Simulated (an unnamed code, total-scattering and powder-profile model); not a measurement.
# A powder scan of ZnBi2Ru2

Simulated profile: kinematic lines, pseudo-Voigt shape with a Gaussian part from the instrument and a Lorentzian part 0.9λ/(D cos θ) + 4ε tan θ from the sample; no absorption or asymmetry.

Set-up: X-rays of λ = 0.4138 Å; 2° to 17° in steps of 0.003°; instrument width H² = U tan²θ + V tan θ + W with U = 0.000768, V = -0.000182, W = 0.00013 deg²; strongest peak 30000 counts, Poisson noise, background 2 % of it at low angle. The phase is pure ZnBi2Ru2. A made-up structure: cell and coordinates come from a PBE relaxation of a made-up starting structure. Peaks picked from the smoothed scan:

```tsv
2θ (°)	height	FWHM (°)
3.546	37.8	0.030
5.603	11.9	0.031
6.805	5.0	0.033
7.095	23.9	0.033
7.523	27.9	0.033
8.819	100.0	0.035
9.837	45.9	0.035
10.151	91.1	0.035
10.348	28.3	0.034
10.643	53.3	0.038
11.218	3.7	0.035
12.397	4.1	0.036
12.645	2.1	0.036
12.801	8.7	0.038
13.529	15.3	0.032
13.635	18.6	0.039
14.092	1.8	0.034
14.214	1.0	0.042
14.511	26.3	0.040
14.750	1.9	0.033
15.079	10.8	0.028
15.159	16.5	0.042
15.387	5.0	0.040
15.591	6.3	0.037
15.778	8.6	0.038
16.090	0.7	0.048
16.860	2.5	0.041
```

Picked widths are read at half the prominence, so those of peaks with close neighbours or at the end of the range are artefacts.

Q: What cell do the peaks give, and how far can it be trusted?

On orthorhombic axes (1/d² = h²/a² + k²/b² + l²/c²) the peaks free of neighbours at other d are 3.546° = 020, 5.603° = 110, 6.805° = 001, 7.095° = 040, 7.523° = 130, 8.819° = 111, 9.837° = 041, 10.151° = 131, 10.348° = 150, 11.218° = 220, 12.397° = 151, 12.645° = 201, 12.801° = 240, 13.529° = 170, 13.635° = 002, 14.511° = 241, 14.750° = 112, 15.387° = 042. Least squares on the picked positions gives a = 4.4628 Å, b = 13.3745 Å, c = 3.4858 Å, r.m.s. 0.0011° in 2θ. The other picked peaks are weak, overlap or lie at the end of the range, and are left out of the fit.

The simulation used a = 4.4625 Å, b = 13.3748 Å, c = 3.4858 Å in Cmmm, with crystallites of 100 nm and microstrain 0.0005; 28 lines above 0.2 % of the strongest lie in the range and 27 maxima were picked. The fitted edges miss the true ones by up to 0.0003 Å.

All indices obey h+k=2n, so the lattice is C-centred (C). The space group sets no further condition on zones or rows. Absences alone leave C222, Cmm2, C2mm, Cm2m and Cmmm; intensities must choose among them.

Cost of the run (unnamed code, cell relaxation, PBE, ZnBi2Ru2, 5 atoms, k-mesh 7×7×7, cutoff 420 eV): 76 s of wall time on 4 threads of Intel Xeon Platinum 8488C (Sapphire Rapids), shared host.

[Logs are printed without paths, hosts, clocks, repeated set-up lines and the standing remarks that a program may print on its own settings, such as how far it seeks lower states.]

[A formula made up here can match a known compound.]
